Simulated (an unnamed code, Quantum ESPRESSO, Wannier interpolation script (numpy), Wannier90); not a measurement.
# 2H MoI2 monolayer: anomalous Hall and Nernst conductivities from Wannier functions, part 3 of 3

How large a transverse current does the Berry curvature of 2H MoI2 monolayer drive, and how does it follow the filling?

Quantum ESPRESSO and Wannier90; PBE with U = 1 eV on Mo, plane waves, spinors with spin–orbit coupling; Wannier interpolation.

So far. Step 4 (The state with spin–orbit coupling): The run ends ferromagnetic, in the typed pattern.

**11. Sums over the zone**

Level of this step: Wannier interpolation of PBE+U plane-wave DFT on spinors with spin-orbit coupling, PseudoDojo norm-conserving fully relativistic potentials; rigid bands, intrinsic parts; majority spin along the axis (Wannier interpolation script (numpy)).

The Berry curvature peaks sharply where spin–orbit coupling splits states near the Fermi energy, so the sum is repeated on finer meshes, and a temperature smooths the occupation step.

A script takes Wannier90's subspace and gauge as they are, with no iterations of its own, and reads the exact spin matrices. Pairs of states closer than 0.02 eV are damped in the spin and orbital sums (the key broadening serves the optics alone). Meshes are rounded to multiples of the Wannier mesh, and the results are averaged over the point group, which imposes its zeros and equalities. The cell holds 16.8 Å along the normal, vacuum included. Logs give S/cm of that cell; tables and results give the sheet's conductance, and components with a current or field along the normal have no meaning. The axis is that of the majority spin, which the programs print as a positive magnetization.

berry.in

```
seed = w
model = wannier90
reduce_mesh = true
fermi_energy = 1.63760
temperature = 300
threads = 4
moments = 0.000 -0.000 1.646  -0.000 0.000 0.010  0.000 -0.000 0.010
meshes = 48 48 1  104 104 1  156 156 1
outer_window = -13.54 17.84
frozen_window = -13.54 3.88
broadening = 0.05
plane = -0.5 -0.5 -0.0  1 0 0  0 1 0
plane_points = 61
```

Command:

```console
$ python berry.py berry.in
```

What it wrote:

```text
Wannier interpolation of Berry-phase quantities

 bands 94, functions 28, k-points 16 (4 4 1), neighbours 8
 states in the outer window: 83 to 93; frozen: 26 to 27
 subspace: Omega_I = 40.5515 A^2 [...]; least singular value of the projections 2.52e-01; [...]; share on the trial orbitals 0.9473
 total spread 53.1071 A^2
   n      centre (A)                     spread (A^2)
   1   -0.0006    0.0004    8.3950     3.0370
   2   -0.0033    0.0019    8.3950     2.7996
   3    0.0000    0.0000    8.3950     1.4727
   4    0.0000    0.0000    8.3950     1.7410
   5    0.0000   -0.0023    8.3950     1.5401
   6    0.0000   -0.0082    8.3950     1.7686
[...]
sums are averaged over 12 operations of the point group (6 with time reversal)
 model ready after 1 s

 anomalous Hall conductivity at the Fermi level (S/cm)
   mesh            T = 0: yz          zx          xy    |  T: yz          zx          xy       seconds   points summed
   48   48    1          0.0         0.0      -134.9  |         0.0         0.0      -134.8       1.0      2304
  104  104    1          0.0         0.0      -139.4  |         0.0         0.0      -134.7       0.9      2016
  156  156    1          0.0         0.0      -136.4  |         0.0         0.0      -134.5       1.8      4384
 mesh 48 48 1: spin Hall z:xy x:yz y:zx      10.7      -9.1      -4.4; orbital     138.0    -162.3     168.1; Nernst   0.000   0.000   0.602
 mesh 104 104 1: spin Hall z:xy x:yz y:zx      10.7      -9.1      -4.4; orbital     138.1    -162.3     168.1; Nernst   0.000   0.000   0.603
 mesh 156 156 1: spin Hall z:xy x:yz y:zx      10.6      -9.1      -4.4; orbital     138.0    -162.3     168.0; Nernst   0.000   0.000   0.603
 largest part removed by the averaging on the shifted mesh 48 48 1 (noise of model and mesh): ahc 0, shc 0, ohc 0

 at the Fermi level, T = 300 K: states below 20.065, density of states 1.485 /eV a cell
 anomalous Nernst conductivity yz zx xy (A/(m K)):     0.000     0.000     0.603
 plasma energies xx yy zz (eV):    0.957    0.957    0.000
 spin moment of the model (muB):    0.000    0.000    2.106
 orbital moment about the atoms (muB):   0.0000   0.0000   0.0179
 spin Hall conductivity ((hbar/e) S/cm); rows current, columns field
   x         0.0        0.0        0.0
             0.0        0.0       -9.1
             0.0        4.4        0.0
   y         0.0        0.0        9.1
             0.0        0.0        0.0
            -4.4        0.0        0.0
   z         0.0       10.6        0.0
           -10.6        0.0        0.0
             0.0        0.0        0.0
 orbital (atom-centred) Hall conductivity ((hbar/e) S/cm); rows current, columns field
   x         0.0        0.0        0.0
             0.0        0.0     -162.3
             0.0     -168.0        0.0
   y         0.0        0.0      162.3
             0.0        0.0        0.0
           168.0        0.0        0.0
   z         0.0      138.0        0.0
          -138.0        0.0        0.0
             0.0        0.0        0.0
[...]
curvature map on 61 x 61 points: largest |Omega| x y z (A^2)        0.0        0.0       24.3

 done after 6 s
```

The job ended after 6.3 s (4 threads of Arm Neoverse V1, shared host; peak memory 0.14 GiB).

The coarse mesh showed a gap, so the Fermi energy was left as typed; on the dense mesh the bands cross it and the electron count is off, so these sums are not taken as properties.

This step gave:

| Property | Result |
| --- | --- |
| least singular value of the projections | 0.2521 |
| miss along the path near the Fermi energy, r.m.s. | 0.027 eV |
| miss along the path near the Fermi energy, largest | 0.0892 eV |

**12. Spin Hall conductivity by postw90**

postw90 gives one component by its own formula, as a check of size and sign.

w.win

```
(the same file with)
berry = true
berry_task = shc
shc_method = qiao
berry_kmesh = 48 48 1
shc_alpha = 1
shc_beta = 2
shc_gamma = 3
kubo_adpt_smr = false
kubo_smr_fixed_en_width = 0.02
fermi_energy_min = 0.6376
fermi_energy_max = 2.6376
fermi_energy_step = 0.1
```

Command:

```console
$ OMP_NUM_THREADS=1 mpirun -n 4 postw90.x w > shc.out
```

What it wrote:

```text
[excerpt: banners, tables of k-points and intermediate centres left out]
                                    SYSTEM
                                    ------
                              Lattice Vectors (Ang)
                    a_1     3.854556   0.000000   0.000000
                    a_2    -1.927278   3.338144   0.000000
                    a_3     0.000000   0.000000  16.790000
                   Unit Cell Volume:     216.03797  (Ang^3)
                        Reciprocal-Space Vectors (Ang^-1)
                    b_1     1.630067   0.941120  -0.000000
                    b_2     0.000000   1.882239   0.000000
                    b_3     0.000000  -0.000000   0.374222
 *----------------------------------------------------------------------------*
 |   Site       Fractional Coordinate          Cartesian Coordinate (Ang)     |
 +----------------------------------------------------------------------------+
 | mo   1   0.00000   0.00000   0.50000   |    0.00000   0.00000   8.39500    |
 | i    1   0.33333   0.66667   0.60640   |   -0.00000   2.22543  10.18143    |
 | i    2   0.33333   0.66667   0.39360   |   -0.00000   2.22543   6.60857    |
 *----------------------------------------------------------------------------*
 *-------------------------------- POSTW90 -----------------------------------*
 |  Number of Wannier Functions               :                28             |
 |  Number of electrons per state             :                 1             |
 |  Scissor shift applied to conduction bands :             0.000             |
 |  Number of valence bands                   :       not defined             |
 |  Fermi energy     :      21 steps from    0.638 to    2.638 eV             |
 |  Output verbosity (1=low, 5=high)          :                 1             |
[... cut ...]
 | Completeness relation is fully satisfied [Eq. (B1), PRB 56, 12847 (1997)]  |
 +----------------------------------------------------------------------------+
 |                  b_k Vectors (Ang^-1) and Weights (Ang^2)                  |
 |                  ----------------------------------------                  |
 |            No.         b_k(x)      b_k(y)      b_k(z)        w_b           |
 |            ---        --------------------------------     --------        |
 +----------------------------------------------------------------------------+
 |                           b_k Directions (Ang^-1)                          |
 |                           -----------------------                          |
 |            No.           x           y           z                         |
 |            ---        --------------------------------                     |
 +----------------------------------------------------------------------------+
 Reading restart information from file w.chk :
 written on   at 20:39:26 ... done
 Reading overlaps from w.mmn in get_AA_R
 Computed and read Wannier centres different. This can happen for guiding_centres=T
 Reading spin matrices from w.spn in get_SS_R : Created
 Reading spin matrices from w.spn in get_SHC_R : Created
 Reading overlaps from w.mmn in get_SHC_R
 Properties calculated in module  b e r r y
   * Spin Hall Conductivity
     Qiao's SHC (Phys.Rev.B 98.214402)
     Fermi energy scan
 Calculation started
   k-points       wall      diff
 Interpolation grid: 48 48 1
 Using fixed smearing
       fixed smearing width    0.020 eV
 Output data files related to Spin Hall conductivity:
   * w-shc-fermiscan.dat
 All done: postw90 exiting
```

T = 0 K, mesh [48, 48, 1]. The spin Hall conductivity, z:xy by shift of the Fermi energy, zero at the Fermi energy typed for the model:

| shift of the Fermi energy (eV) | spin Hall conductivity, z:xy ((hbar/e) e²/h) |
| --- | --- |
| -1.000 | -0.021 |
| -0.900 | -0.029 |
| -0.800 | -0.091 |
| -0.700 | -0.386 |
| -0.600 | 0.104 |
| -0.500 | 0.046 |
| -0.400 | 0.015 |
| -0.300 | 0.042 |
| -0.200 | 0.012 |
| -0.100 | -0.042 |
| 0.000 | 0.046 |
| 0.100 | 0.05 |
| 0.200 | 0.12 |
| 0.300 | 0.18 |
| 0.400 | 0.156 |
| 0.500 | 0.081 |
| 0.600 | -0.06 |
| 0.700 | 0.108 |
| 0.800 | 0.491 |
| 0.900 | 0.662 |
| 1.000 | 1.03 |

The scan is centred on the Fermi energy typed for the model. At zero temperature and on this coarse mesh it is a rough check.

**13. What came out**

| Property | Result |
| --- | --- |
| Hall conductivities | none obtained |

No Hall value is taken from this chain: the electron count at the typed Fermi energy is off, as told above.

[Logs and program files are shortened in this print: banners, set-up blocks, solver, clock and traceback lines can be left out without a mark of their own.]

[Logs are printed without paths, hosts, clocks, repeated set-up lines and the standing remarks that a program may print on its own settings, such as how far it seeks lower states.]

[Hosts, paths, dates, database ids (printed as entryN), source tags and the programs' standing remarks are cut or masked in the printed files.]

[Where a cell is said to come from a database of computed structures, the database is the Materials Project.]

[Lattice constants of own cells that a recipe calls measured were typed without a cited source.]

[This study's Quantum ESPRESSO runs used version 7.5.]
